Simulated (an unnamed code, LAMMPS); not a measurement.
## Rapidly quenched Fe77P23 (at. %) (66 atoms): a single point

Aim: energy, forces and density of states of rapidly quenched Fe77P23 (at. %) (66 atoms) at a fixed geometry.

Main program and level: unnamed code; Kohn-Sham DFT, PBE, PAW (set soft_2), plane waves.

### Step 1. Starting point

The cell holds 66 atoms: 51 Fe and 15 P. Its edges and angles: a = 9.647 Å, b = 9.647 Å, c = 9.647 Å, α = 90.0°, β = 90.0°, γ = 90.0°. 66 atoms (51 Fe, 15 P) placed at random at 5.78 g/cm³, melted at 2200 K for 10 ps at fixed volume with the EAM Fe-P potential (Ackland et al., J. Phys.: Condens. Matter 16, S2629 (2004)). Quenched from 2200 K to 300 K at 30 K/ps and zero pressure, held 5 ps.

What the set-up can't give: The quench rate of 30 K/ps far exceeds what a furnace or splat quench reaches, so expect more defects and frozen-in strain than in a real sample. The starting topology of bonds comes from the classical model, and needn't be the one that DFT or experiment would give.

### Step 2. The classical run that made the cell

A classical potential makes the cell.

This step: classical MD, EAM Fe-P potential (Ackland et al., J. Phys.: Condens. Matter 16, S2629 (2004)) (LAMMPS 22 Jul 2025 - Update 4).

Input file in.lmp:

```
# melt-quench of Fe51P15
units metal
atom_style atomic
boundary p p p
region box block 0 9.8358 0 9.8358 0 9.8358
create_box 2 box
mass 1 55.8450   # Fe
mass 2 30.9738   # P
create_atoms 1 random 51 316546 NULL overlap 1.75 maxtry 2000
create_atoms 2 random 15 316553 NULL overlap 1.75 maxtry 2000
pair_style eam/fs
pair_coeff * * FeP_mm.eam.fs Fe P
neigh_modify delay 0 every 1 check yes
thermo_style custom step time temp pe press density
thermo_modify norm yes
timestep 0.002
thermo 100
min_style cg
minimize 1e-4 1e-4 200 2000
reset_timestep 0
velocity all create 2200 316547 mom yes dist gaussian
fix lim all nve/limit 0.05
fix lan all langevin 2200 2200 0.2 316548 zero yes
thermo 500
run 1000 post no
unfix lim
unfix lan
thermo 833
fix md all nvt temp 2200 2200 0.2
run 5000 post no
unfix md
thermo 3166
fix md all npt temp 2200 300 0.2 iso 0 0 2
run 31667 post no
unfix md
thermo 1250
fix md all npt temp 300 300 0.2 iso 0 0 2
run 2500 post no
unfix md
write_dump all custom glass.dump id type xs ys zs modify sort id
```

Started as:

```sh
lmp -in in.lmp -log none -nocite
```

Numbers of over 12 decimals in the logs are rounded to 6 here.

Log:

```text
LAMMPS (22 Jul 2025 - Update 4)
Created orthogonal box = (0 0 0) to (9.8358 9.8358 9.8358)
Created 51 atoms
Created 15 atoms
   Step          Time           Temp          PotEng         Press         Density
         0   0              0             -1.3264533      555104.36      5.7813374
        64   0.128          0             -3.3081633     -55330.045      5.7813374
Minimization stats:
  Stopping criterion = energy tolerance
  Energy initial, next-to-last, final =
     -1.32645329771605  -3.30784029584543  -3.30816334718944
  Force two-norm initial, final = 93.048363 0.67083092
  Iterations, force evaluations = 64 90
   Step          Time           Temp          PotEng         Press         Density
         0   0              2200          -3.3081633     -34581.354      5.7813374
       500   1              1966.1173     -3.0430889      30443.834      5.7813374
[... 5 lines left out ...]
      2499   4.998          2978.0373     -3.0604536      50921.506      5.7813374
      3332   6.664          2104.6796     -3.0629239      55788.254      5.7813374
      4165   8.33           2492.1577     -3.1179196      25237.838      5.7813374
      4998   9.996          2355.9431     -3.0577465      45185.921      5.7813374
      5831   11.662         2198.3603     -2.9912667      57806.663      5.7813374
[... 1 line left out ...]
   Step          Time           Temp          PotEng         Press         Density
[... 12 lines left out ...]
   Step          Time           Temp          PotEng         Press         Density
     37667   75.334         378.07086     -3.4343459      13079.693      6.228059
     38750   77.5           273.84082     -3.4326599     -10069.75       6.0809549
     40000   80             265.80216     -3.433476       8986.315       6.1330876
     40167   80.334         300.68582     -3.4360724      1931.4566      6.1266144
```

### Step 3. Plane-wave single point

The electrons are solved once, with the atoms held.

Input file input.yaml:

```yaml
crystal:
  lattice:
    - [9.64744, 0.0, 0.0]
    - [0.0, 9.64744, 0.0]
    - [0.0, 0.0, 9.64744]
  atoms:
    - { symbol: Fe, position: [0.85535, 0.8386, 0.04496], spin: 2.2 }
    - { symbol: Fe, position: [0.34985, 0.65587, 0.50121], spin: 2.2 }
    - { symbol: Fe, position: [0.83552, 0.42104, 0.59594], spin: 2.2 }
    - { symbol: Fe, position: [0.56236, 0.2392, 0.36144], spin: 2.2 }
    - { symbol: Fe, position: [0.8597, 0.15677, 0.69715], spin: 2.2 }
    - { symbol: Fe, position: [0.69306, 0.44283, 0.38305], spin: 2.2 }
    - { symbol: Fe, position: [0.2181, 0.00117, 0.25162], spin: 2.2 }
    - { symbol: Fe, position: [0.24387, 0.40467, 0.36808], spin: 2.2 }
    - { symbol: Fe, position: [0.44141, 0.42266, 0.54436], spin: 2.2 }
    - { symbol: Fe, position: [0.72044, 0.62832, 0.18932], spin: 2.2 }
    - { symbol: Fe, position: [0.17356, 0.84149, 0.07876], spin: 2.2 }
    - { symbol: Fe, position: [0.08044, 0.58262, 0.47292], spin: 2.2 }
    - { symbol: Fe, position: [0.81477, 0.24983, 0.16574], spin: 2.2 }
    - { symbol: Fe, position: [0.61036, 0.76692, 0.38011], spin: 2.2 }
    - { symbol: Fe, position: [0.21858, 0.36917, 0.88524], spin: 2.2 }
    - { symbol: Fe, position: [0.58904, 0.04257, 0.52645], spin: 2.2 }
    - { symbol: Fe, position: [0.22033, 0.59091, 0.98752], spin: 2.2 }
    - { symbol: Fe, position: [0.62283, 0.86982, 0.15024], spin: 2.2 }
    - { symbol: Fe, position: [0.35932, 0.9135, 0.48574], spin: 2.2 }
    - { symbol: Fe, position: [0.24227, 0.60969, 0.24731], spin: 2.2 }
    - { symbol: Fe, position: [0.07057, 0.29719, 0.51795], spin: 2.2 }
    - { symbol: Fe, position: [0.63618, 0.2863, 0.60695], spin: 2.2 }
    - { symbol: Fe, position: [0.98382, 0.01603, 0.15245], spin: 2.2 }
    - { symbol: Fe, position: [0.4536, 0.69057, 0.05906], spin: 2.2 }
    - { symbol: Fe, position: [0.48138, 0.01827, 0.28913], spin: 2.2 }
    - { symbol: Fe, position: [0.5872, 0.16578, 0.08461], spin: 2.2 }
    - { symbol: Fe, position: [0.06892, 0.03562, 0.44957], spin: 2.2 }
    - { symbol: Fe, position: [0.58822, 0.10653, 0.80966], spin: 2.2 }
    - { symbol: Fe, position: [0.85064, 0.62079, 0.42231], spin: 2.2 }
    - { symbol: Fe, position: [0.61969, 0.5895, 0.57125], spin: 2.2 }
    - { symbol: Fe, position: [0.13195, 0.39957, 0.13195], spin: 2.2 }
    - { symbol: Fe, position: [0.48806, 0.55389, 0.3065], spin: 2.2 }
    - { symbol: Fe, position: [0.12982, 0.79934, 0.35304], spin: 2.2 }
    - { symbol: Fe, position: [0.98621, 0.23737, 0.97428], spin: 2.2 }
    - { symbol: Fe, position: [0.30871, 0.15759, 0.43622], spin: 2.2 }
    - { symbol: Fe, position: [0.18329, 0.11404, 0.03252], spin: 2.2 }
    - { symbol: Fe, position: [0.00308, 0.65213, 0.17346], spin: 2.2 }
    - { symbol: Fe, position: [0.83877, 0.2335, 0.42607], spin: 2.2 }
    - { symbol: Fe, position: [0.1267, 0.14513, 0.73701], spin: 2.2 }
    - { symbol: Fe, position: [0.37041, 0.56301, 0.79635], spin: 2.2 }
    - { symbol: Fe, position: [0.74323, 0.0346, 0.27629], spin: 2.2 }
    - { symbol: Fe, position: [0.96678, 0.41842, 0.32573], spin: 2.2 }
    - { symbol: Fe, position: [0.75848, 0.32345, 0.87012], spin: 2.2 }
    - { symbol: Fe, position: [0.08553, 0.2037, 0.26216], spin: 2.2 }
    - { symbol: Fe, position: [0.37273, 0.80376, 0.26435], spin: 2.2 }
    - { symbol: Fe, position: [0.87688, 0.83324, 0.30318], spin: 2.2 }
    - { symbol: Fe, position: [0.78323, 0.07969, 0.99286], spin: 2.2 }
    - { symbol: Fe, position: [0.38195, 0.44375, 0.08858], spin: 2.2 }
    - { symbol: Fe, position: [0.35188, 0.23031, 0.2039], spin: 2.2 }
    - { symbol: Fe, position: [0.40454, 0.97429, 0.03971], spin: 2.2 }
    - { symbol: Fe, position: [0.0052, 0.98032, 0.89], spin: 2.2 }
    - { symbol: P, position: [0.22924, 0.47888, 0.61271] }
    - { symbol: P, position: [0.86988, 0.6499, 0.65452] }
    - { symbol: P, position: [0.54074, 0.80175, 0.60618] }
    - { symbol: P, position: [0.35273, 0.7931, 0.86578] }
    - { symbol: P, position: [0.88932, 0.46579, 0.06699] }
    - { symbol: P, position: [0.7859, 0.93795, 0.80315] }
    - { symbol: P, position: [0.67005, 0.6997, 0.97482] }
    - { symbol: P, position: [0.58793, 0.38904, 0.17707] }
    - { symbol: P, position: [0.36823, 0.08908, 0.66728] }
    - { symbol: P, position: [0.84188, 0.99731, 0.49615] }
    - { symbol: P, position: [0.99186, 0.35518, 0.7733] }
    - { symbol: P, position: [0.39856, 0.21175, 0.96355] }
    - { symbol: P, position: [0.57869, 0.4583, 0.76487] }
    - { symbol: P, position: [0.15664, 0.81438, 0.58087] }
    - { symbol: P, position: [0.03788, 0.72388, 0.9275] }
magnetization:
  spin_polarized: true
kpoints:
  mp_grid: { grid: [2, 2, 2] }
hamiltonian:
  xc: pbe
scf:
  occupations: { method: methfessel_paxton, width: 0.15 }
  lower_state_search: "off"
output:
  forces: true
  stress: true
  populations: true
  dos:
    method: { smearing: { sigma: 0.1 } }
    de: 0.1
    projected: { site_lists: { Fe: [Fe], P: [P] } }
  eigenvalues: true
  write_density: true
  write_potential: true
  volumetric_format: npy
```

Started as:

```sh
dft run input.yaml --threads 8 --pin off --max-ram 15872MiB --backend cpu --events-out ev --progress --plain --runs-dir out
```

Log:

```text
Engine: dft, x86_64-unknown-linux-gnu
Pseudopotentials: kind: paw
Pseudopotential: Fe, paw, valence charge 16, recommended cutoff 420 eV (normal), Fe.paw
Pseudopotential: P, paw, valence charge 5, recommended cutoff 420 eV (normal), P.paw
[... 5 lines on functional and potentials left out ...]
Crystal: 66 atoms, lattice volume = 897.917 Å³
Basis set: ecut = 420 eV, 17461 PW (Γ), exchange–correlation on 144×144×144 points (8 copies of the dense FFT grid, shifted against one another)
Bands: 602, of which v1, the nominal top of the filled ones, is band 446 counted from 1 (445 counted from 0)
Symmetry: 1 space group operations
Space group: P1 (ITA 1), of the structure as read, at distance tolerance 9.6e-5 Å
Magnetic group: BNS 1.1 (UNI 1), of the structure as read, at distance tolerance 9.6e-5 Å
k-points: 8
[... 5 lines on functional and potentials left out ...]
Initial density: superposition of atomic densities (chi_scale 0.1, normalization cell)
Starting moments: Σ|m| = 112.2 μB on 51 of 66 sites
Initial wavefunctions: pseudopotential atomic-orbital guess
Functional: x = pbe(κ = 0.804, μ = 0.219515), c = pbe(β = 0.066725)
SCF iter   1: F=—  HF=-239853.474796 eV  |F-HF|=—  |Δ(HF+E_count)|=         —  Δρ=7.58e-2 (↑3.68e-2 ↓7.58e-2)  dr2=4.97e2  dr2_m=8.17e0  M=102.147 μB ∫|m|=106.680 μB  β_m=0.30  ethr=3.10e-3  ⟨swp⟩=6.0  Hψ=35547  notcnv=0  defer=1
preconditioner: auto → Kerker (q_TF=auto, 2.725 Å⁻¹)  [metal: Δε(μ)=0.004 eV  Ē_g=6.571 eV  σ=0.150 eV  W_gap=0.02  n_scr=304 (ndim 8)  ℏωp=27.2 eV  f_vac=0.004  D(μ)=68.03/eV (n_scr^D=750)]
spin=Collinear: Kerker preconditioning applied to the charge; magnetization (m = ρ↑ − ρ↓) channel mixes plain (no charge-response kernel on spin).
SCF iter   2: F=—  HF=-239855.561548 eV  |F-HF|=—  |Δ(HF+E_count)|=    2.09e0  S|Δr|=    0.00e0  Δρ=1.27e-1 (↑8.85e-2 ↓1.27e-1)  dr2=4.51e2  dr2_m=1.48e1  M=89.048 μB ∫|m|=94.184 μB  β_m=0.30  ethr=3.10e-3  ⟨swp⟩=3.0  Hψ=19181  notcnv=0  defer=1436
SCF iter   3: F=—  HF=-239846.722665 eV  |F-HF|=—  |Δ(HF+E_count)|=    8.84e0  S|Δr|=    0.00e0  Δρ=8.10e-2 (↑4.59e-2 ↓8.10e-2)  dr2=4.27e2  dr2_m=4.64e0  M=100.561 μB ∫|m|=106.635 μB  β_m=0.30  ethr=3.10e-3  ⟨swp⟩=3.1  Hψ=26782  notcnv=0  defer=1445
SCF iter   4: F=—  HF=-239836.861462 eV  |F-HF|=—  |Δ(HF+E_count)|=    9.86e0  S|Δr|=    0.00e0  Δρ=5.86e-2 (↑3.52e-2 ↓5.86e-2)  dr2=1.16e2  dr2_m=3.56e0  M=102.070 μB ∫|m|=108.760 μB  β_m=0.30  ethr=3.10e-3  ⟨swp⟩=3.8  Hψ=23463  notcnv=0  defer=1433
SCF iter   5: F=—  HF=-239834.590547 eV  |F-HF|=—  |Δ(HF+E_count)|=    2.27e0  S|Δr|=    0.00e0  Δρ=5.14e-2 (↑2.60e-2 ↓5.14e-2)  dr2=6.10e1  dr2_m=3.47e0  M=102.368 μB ∫|m|=109.349 μB  β_m=0.30  ethr=3.10e-3  ⟨swp⟩=2.9  Hψ=20288  notcnv=0  defer=1429
SCF iter   6: F=—  HF=-239833.012139 eV  |F-HF|=—  |Δ(HF+E_count)|=    1.58e0  S|Δr|=    0.00e0  Δρ=2.28e-2 (↑2.04e-2 ↓2.28e-2)  dr2=1.22e1  dr2_m=1.94e0  M=104.146 μB ∫|m|=111.630 μB  β_m=0.30  ethr=3.10e-3  ⟨swp⟩=3.6  Hψ=11684  notcnv=0  defer=1423
SCF iter   7: F=—  HF=-239832.979484 eV  |F-HF|=—  |Δ(HF+E_count)|=   3.27e-2  S|Δr|=    0.00e0  Δρ=1.90e-2 (↑1.59e-2 ↓1.90e-2)  dr2=3.89e0  dr2_m=1.89e0  M=105.455 μB ∫|m|=113.287 μB  β_m=0.30  ethr=1.37e-3  ⟨swp⟩=2.3  Hψ=10353  notcnv=0  defer=1416
SCF iter   8: F=—  HF=-239833.203662 eV  |F-HF|=—  |Δ(HF+E_count)|=   2.24e-1  S|Δr|=    0.00e0  Δρ=2.44e-2 (↑1.68e-2 ↓2.44e-2)  dr2=1.35e1  dr2_m=1.35e0  M=105.720 μB ∫|m|=113.945 μB  β_m=0.30  ethr=4.36e-4  ⟨swp⟩=2.6  Hψ=16545  notcnv=0  defer=1415
SCF iter   9: F=—  HF=-239832.941319 eV  |F-HF|=—  |Δ(HF+E_count)|=   2.62e-1  S|Δr|=    0.00e0  Δρ=1.18e-2 (↑1.18e-2 ↓1.07e-2)  dr2=6.68e-1  dr2_m=9.15e-1  M=106.485 μB ∫|m|=115.001 μB  β_m=0.30  ethr=4.36e-4  ⟨swp⟩=2.4  Hψ=11181  notcnv=0  defer=1415
SCF iter  10: F=—  HF=-239833.039992 eV  |F-HF|=—  |Δ(HF+E_count)|=   9.87e-2  S|Δr|=    0.00e0  Δρ=1.13e-2 (↑9.68e-3 ↓1.13e-2)  dr2=6.76e-1  dr2_m=7.96e-1  M=107.171 μB ∫|m|=115.898 μB  β_m=0.30  ethr=7.50e-5  ⟨swp⟩=2.0  Hψ=10069  notcnv=0  defer=1415
[...]
spin-set hold released at iteration 13 (site moments contracting): the magnetisation degrees of freedom join the quasi-Newton model from the next iteration; the mixer history was flushed
[...]
SCF iter  32: F=—  HF=-239833.312709 eV  |F-HF|=—  |Δ(HF+E_count)|=   1.22e-6  S|Δr|=    0.00e0  Δρ=2.09e-5 (↑1.20e-5 ↓2.09e-5)  dr2=7.57e-6  dr2_m=7.25e-7  M=110.827 μB ∫|m|=120.681 μB  β_m=0.29  ethr=5.22e-9  ⟨swp⟩=1.0  Hψ=8226  notcnv=0  defer=1405
SCF iter  33: F=—  HF=-239833.312709 eV  |F-HF|=—  |Δ(HF+E_count)|=   3.33e-8  S|Δr|=    0.00e0  Δρ=1.74e-5 (↑9.82e-6 ↓1.74e-5)  dr2=7.02e-6  dr2_m=4.50e-7  M=110.828 μB ∫|m|=120.681 μB  β_m=0.26  ethr=8.50e-10  ⟨swp⟩=2.0  Hψ=9692  notcnv=0  defer=1405
SCF iter  34: F=—  HF=-239833.312709 eV  |F-HF|=—  |Δ(HF+E_count)|=   1.15e-7  S|Δr|=    0.00e0  Δρ=1.27e-5 (↑7.99e-6 ↓1.27e-5)  dr2=4.07e-6  dr2_m=2.91e-7  M=110.828 μB ∫|m|=120.681 μB  β_m=0.22  ethr=7.88e-10  ⟨swp⟩=1.4  Hψ=8330  notcnv=0  defer=1405
SCF iter  35: F=—  HF=-239833.312709 eV  |F-HF|=—  |Δ(HF+E_count)|=   1.14e-7  S|Δr|=    0.00e0  Δρ=8.77e-6 (↑4.04e-6 ↓8.77e-6)  dr2=1.02e-6  dr2_m=2.42e-7  M=110.828 μB ∫|m|=120.681 μB  β_m=0.30  ethr=4.57e-10  ⟨swp⟩=1.0  Hψ=8226  notcnv=0  defer=1405
SCF iter  36: F=—  HF=-239833.312709 eV  |F-HF|=—  |Δ(HF+E_count)|=   2.45e-8  S|Δr|=    0.00e0  Δρ=6.07e-6 (↑4.12e-6 ↓6.07e-6)  dr2=6.20e-7  dr2_m=1.14e-7  M=110.828 μB ∫|m|=120.681 μB  β_m=0.34  ethr=1.15e-10  ⟨swp⟩=1.7  Hψ=8294  notcnv=0  defer=1405
SCF iter  37: F=—  HF=-239833.312709 eV  |F-HF|=—  |Δ(HF+E_count)|=   4.80e-8  S|Δr|=    0.00e0  Δρ=7.84e-6 (↑3.54e-6 ↓7.84e-6)  dr2=1.22e-6  dr2_m=1.11e-7  M=110.828 μB ∫|m|=120.681 μB  β_m=0.32  ethr=6.96e-11  ⟨swp⟩=2.0  Hψ=15087  notcnv=0  defer=1405
SCF iter  38: F=—  HF=-239833.312709 eV  |F-HF|=—  |Δ(HF+E_count)|=   3.73e-9  S|Δr|=    0.00e0  Δρ=5.87e-6 (↑3.12e-6 ↓5.87e-6)  dr2=8.31e-7  dr2_m=5.07e-8  M=110.828 μB ∫|m|=120.681 μB  β_m=0.25  ethr=6.96e-11  ⟨swp⟩=2.0  Hψ=9936  notcnv=0  defer=1405
SCF iter  39: F=—  HF=-239833.312709 eV  |F-HF|=—  |Δ(HF+E_count)|=   1.94e-8  S|Δr|=    0.00e0  Δρ=3.51e-6 (↑2.51e-6 ↓3.51e-6)  dr2=2.69e-7  dr2_m=2.79e-8  M=110.828 μB ∫|m|=120.681 μB  β_m=0.22  ethr=6.96e-11  ⟨swp⟩=2.0  Hψ=9726  notcnv=0  defer=1405
SCF iter  40: F=—  HF=-239833.312709 eV  |F-HF|=—  |Δ(HF+E_count)|=   4.28e-9  S|Δr|=    0.00e0  Δρ=3.18e-6 (↑1.53e-6 ↓3.18e-6)  dr2=1.57e-7  dr2_m=2.54e-8  M=110.828 μB ∫|m|=120.681 μB  β_m=0.25  ethr=3.02e-11  ⟨swp⟩=1.0  Hψ=8226  notcnv=0  defer=1405
SCF iter  41: F=-239833.312709 eV  HF=-239833.312709 eV  |F-HF|=5.75e-8  |Δ(HF+E_count)|=    0.00e0  S|Δr|=    0.00e0  Δρ=1.94e-6 (↑1.38e-6 ↓1.94e-6)  dr2=6.36e-8  dr2_m=1.17e-8  M=110.828 μB ∫|m|=120.681 μB  ethr=1.12e-11  ⟨swp⟩=14.9  Hψ=63712  notcnv=0
SCF 1 converged in 41 iterations: F = -239833.312709 eV  dr2 = 6.36e-8
  greatest PAW one-centre occupation: 1.003 electrons in one spin orbital (limit 2), on the Fe atom at site 38 (counted from 0), in its partial waves of l = 1
this state was not tested for a lower state beside it, because cold or Methfessel-Paxton smearing, or corrected tetrahedra, fill the levels in a way that the test cannot read (fill_not_monotonic; see scf.lower_state_search)
SCF converged after 41 iterations
Magnetization: 110.8278 μB (500.9139 up, 390.0861 down)
Absolute magnetization: 120.6944 μB (∫|ρ↑−ρ↓|, with the PAW one-centre terms)
Spin contamination: 2.9658 ħ² per cell (⟨S²⟩ above its minimum at these occupations)
Per-site moments (μB) at R_I (Å): [(1.989832, 0.962932), (2.281672, 0.960920), (2.000071, 0.950018), (2.348311, 0.950927), (2.385796, 0.995939), [...]
Free energy (F): -239833.312709 eV
Harris-Foulkes:  -239833.312709 eV  (|F-HF|=5.75e-8)
Internal energy: -239833.319728 eV  (E = F + TS)
E sigma→0 (E₀):  -239833.314464 eV
Entropy (-TS):   0.007019 eV (0.106 meV/atom)
Fermi energy:    14.227727 eV
Step filling:    the computed levels leave a gap of 0.0029 eV = 0.0 smearing widths at the electron count; against every level under it full and every level over it empty, smearing changes F+E_penalty+E_count by +0.490 meV and its σ→0 estimate by -1.265 meV
--- Per-component energies (eV) ---
  E_band       = -13835.976721
  E_kinetic    = 18892.250679
  E_local      = -176112.666206  (includes V_loc(G=0)·N_el)
  E_nonlocal   = 11697.853590
  E_hartree    = 77853.554173
  E_xc         = -6905.031605
  E_vxc        = -8614.294005  (∫ρ·V_xc dr)
  E_paw        = -78252.197832  (= ΣΔE_a)
  E_vpaw       = -15406.276995  (= ΣTr[D̂ρ^β])
  E_aug_tail   = 0.043630  (compensation charges beyond the density's cutoff)
  E_ewald      = -87007.126156
  E_smearing   = 0.007019  (= −TS)
  E_closure    = 0.000000  (closes the sum)
  Σ components = -239833.312709   (vs F -239833.312709, Δ=0.00e0)
--- Forces (eV/Å), atoms counted from 1 ---
  atom   1  Fe    -0.10506212    -0.94632989    -0.49858435
  atom   2  Fe    -0.09958064     0.76037686     0.00902702
  atom   3  Fe     1.44042660     0.50304466     0.94902662
  atom   4  Fe     0.05851614    -0.17243325    -0.17618738
  atom   5  Fe     0.24025554    -0.75554350     0.10241459
  atom   6  Fe     0.28365731    -0.19088087    -0.02410307
  atom   7  Fe     1.58395995     0.25491644     0.35136503
  atom   8  Fe     0.89157742    -0.38010381     0.15203088
  atom   9  Fe     0.46437777    -0.47022300     0.17026614
  atom  10  Fe     0.49890659    -0.81255920    -0.22700806
  atom  11  Fe     0.56023828    -0.58923247    -0.57383538
  atom  12  Fe     0.07216753     0.61572889     0.86457386
  atom  13  Fe     0.05961878     1.24786298     0.74057559
  atom  14  Fe     0.31067171     0.12299834    -0.02143438
[...]
atom  65  P      0.19380473    -0.01890037    -0.50141494
  atom  66  P     -0.57692650     0.40053329     0.28393539
  max |Σ_I F_I| component: 4.02e-5 eV/Å
--- Stress (GPa, compression-positive) ---
       -6.314507       0.568130       0.196930
        0.568130      -3.512040      -0.718503
        0.196930      -0.718503      -6.436470
  P = ⅓ Tr σ = -5.4210 GPa (-54.210 kbar)
--- Band table (eV; the first three rows and the last of 16) ---
  k-point 0 ↑: bands = ["-74.3547", "-74.2953", "-74.2816", "-74.2498", [... 586 levels ...], "22.0996", "22.1750", "22.2391", "22.3551", "22.3659", "22.4674", "22.5404", "22.6514", "22.6855", "22.7809", "22.7998", "22.8669"]
[...]
--- Löwdin populations: 66 sites ---
  site symbol       q [e]    m [muB]
     0     Fe     15.6916     2.0342
     1     Fe     15.6179     2.3396
     2     Fe     15.6860     2.0624
[...]
65      P      5.2728    -0.2429
  spilling = 0.012272 (of n_electrons = 891.000000)
```

Wall time 3.7 min (8 threads of Intel Xeon 6975P-C (Granite Rapids), shared host); peak memory 11 GiB.

In the SCF lines HF is the Harris–Foulkes energy and dr2 the Hartree energy of the density residual, in eV; the loop may stop once dr2 is under the threshold and the program's other checks hold. Hψ counts applications of the Hamiltonian.

The program notes that it cut back its work space to fit the memory limit and the stability of the SCF solution was not settled.

The run gave:

```
free energy                             : -239833.3127 eV
free energy per atom                    : -3633.8381 eV/atom
SCF cycles                              : 41
pressure                                : -5.421 GPa
r.m.s. force component                  : 0.5448 eV/Å
longest force                           : 1.797 eV/Å
Fermi energy                            : 14.23 eV
levels partly filled by over 2 per cent : 120
total moment                            : 110.8 μB
absolute moment                         : 120.7 μB
spilling of the projection              : 0.01227
```

Neighbours are counted within 3.43 Å (Fe-Fe), 3.12 Å (Fe-P).

Length of the force by element and coordination:

```tsv
element	coordination	atoms	mean length of the force (eV/Å)	spread	least	most
Fe	all	51	0.870	0.380	0.206	1.80
Fe	10	6	0.766	0.367	0.240	1.38
Fe	11	5	0.682	0.319	0.223	1.22
Fe	12	14	0.900	0.372	0.206	1.64
Fe	13	20	0.893	0.368	0.253	1.80
Fe	14	5	1.02	0.449	0.335	1.55
Fe	15	1	0.799	0	0.799	0.799
P	all	15	0.872	0.309	0.322	1.53
P	4	2	0.936	0.379	0.557	1.32
P	5	6	0.853	0.317	0.538	1.53
P	6	2	0.570	0.248	0.322	0.818
P	7	4	1.02	0.182	0.819	1.23
P	8	1	0.850	0	0.850	0.850
```

(Continued in part 2 of 2.)

[Logs are printed without paths, hosts, clocks, repeated set-up lines and the standing remarks that a program may print on its own settings, such as how far it seeks lower states.]

[Hosts, paths, dates, database ids (printed as entryN), source tags and the programs' standing remarks are cut or masked in the printed files.]
